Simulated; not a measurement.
Records of electronic-structure calculations.

### Simulated STM of 1T-SiSSe on Al(111)

The cell holds 25 atoms: 16 Al, 3 Se, 3 Si and 3 S. Its edges and angles: a = 5.898 Å, b = 5.898 Å, c = 28.938 Å, α = 90.0°, β = 90.0°, γ = 120.0°. Vacuum lies along c.

| Item | Value |
| --- | --- |
| method | plane-wave DFT, PBE-D3(BJ), built-in PAW; Tersoff-Hamann images (and 1 further level or step) |
| program | unnamed code |
| settings of one run | cutoff 420 eV, 12×12×1 k-mesh, Fermi-Dirac occupations, smearing width 0.05 eV, surface 1T-SiSSe on Al(111), biases (-0.05, -0.4, -1.2, 0.05, 0.4, 1.2) V, heights (3, 4.5) Å, PAW set soft 2 |
| cost | 4 runs, 2.3 min in all on 4 threads of Intel Xeon Platinum 8559C (Emerald Rapids), shared host (the runs of this entry) |
| notes | The program’s warnings: published levels not confirmed and xc potential rough in thin density. Windows of 0.1 eV or less hold few states of the mesh, so their images are sensitive to sampling. The metal is strained in the plane to fit the layer, and one registry was run. Spin-orbit coupling is left out. |
| work function | 4.79 eV |
| filled states, sample bias -0.05 V, setpoint the mean density at 3 Å | corrugation 0.56 Å, highest 1.9 Å off the nearest upper atom (S) |
| filled states, sample bias -0.05 V, setpoint the mean density at 4.5 Å | corrugation 0.65 Å, highest 1.9 Å off the nearest upper atom (S) |
| filled states, sample bias -0.4 V, setpoint the mean density at 3 Å | corrugation 0.33 Å, highest over S |
| filled states, sample bias -0.4 V, setpoint the mean density at 4.5 Å | corrugation 0.19 Å, highest 1.9 Å off the nearest upper atom (S) |
| filled states, sample bias -1.2 V, setpoint the mean density at 3 Å | corrugation 0.33 Å, highest over S |
| filled states, sample bias -1.2 V, setpoint the mean density at 4.5 Å | corrugation 0.13 Å, highest over S |
| empty states, sample bias +0.05 V, setpoint the mean density at 3 Å | corrugation 0.77 Å, highest 1.9 Å off the nearest upper atom (S) |
| empty states, sample bias +0.05 V, setpoint the mean density at 4.5 Å | corrugation 0.67 Å, highest 1.9 Å off the nearest upper atom (S) |
| empty states, sample bias +0.4 V, setpoint the mean density at 3 Å | corrugation 0.22 Å, highest 1.9 Å off the nearest upper atom (S) |
| empty states, sample bias +0.4 V, setpoint the mean density at 4.5 Å | corrugation 0.18 Å, highest 2.0 Å off the nearest upper atom (S) |
| empty states, sample bias +1.2 V, setpoint the mean density at 3 Å | corrugation 0.056 Å, highest 1.5 Å off the nearest upper atom (S) |
| empty states, sample bias +1.2 V, setpoint the mean density at 4.5 Å | corrugation 0.026 Å, highest 2.0 Å off the nearest upper atom (S) |

The bright spots lie over a site between the upper atoms or, by bias and height, over S in the filled states and over a site between the upper atoms in the empty states, with corrugations from 0.026 to 0.77 Å. Between 3 and 5 Å the density falls as exp(−2κz) with κ from 1.11 to 1.49 Å⁻¹, so the current drops by a factor of 9.2 to 20 per ångström.

[Hosts, paths, dates, database ids (printed as entryN), source tags and the programs' standing remarks are cut or masked in the printed files.]
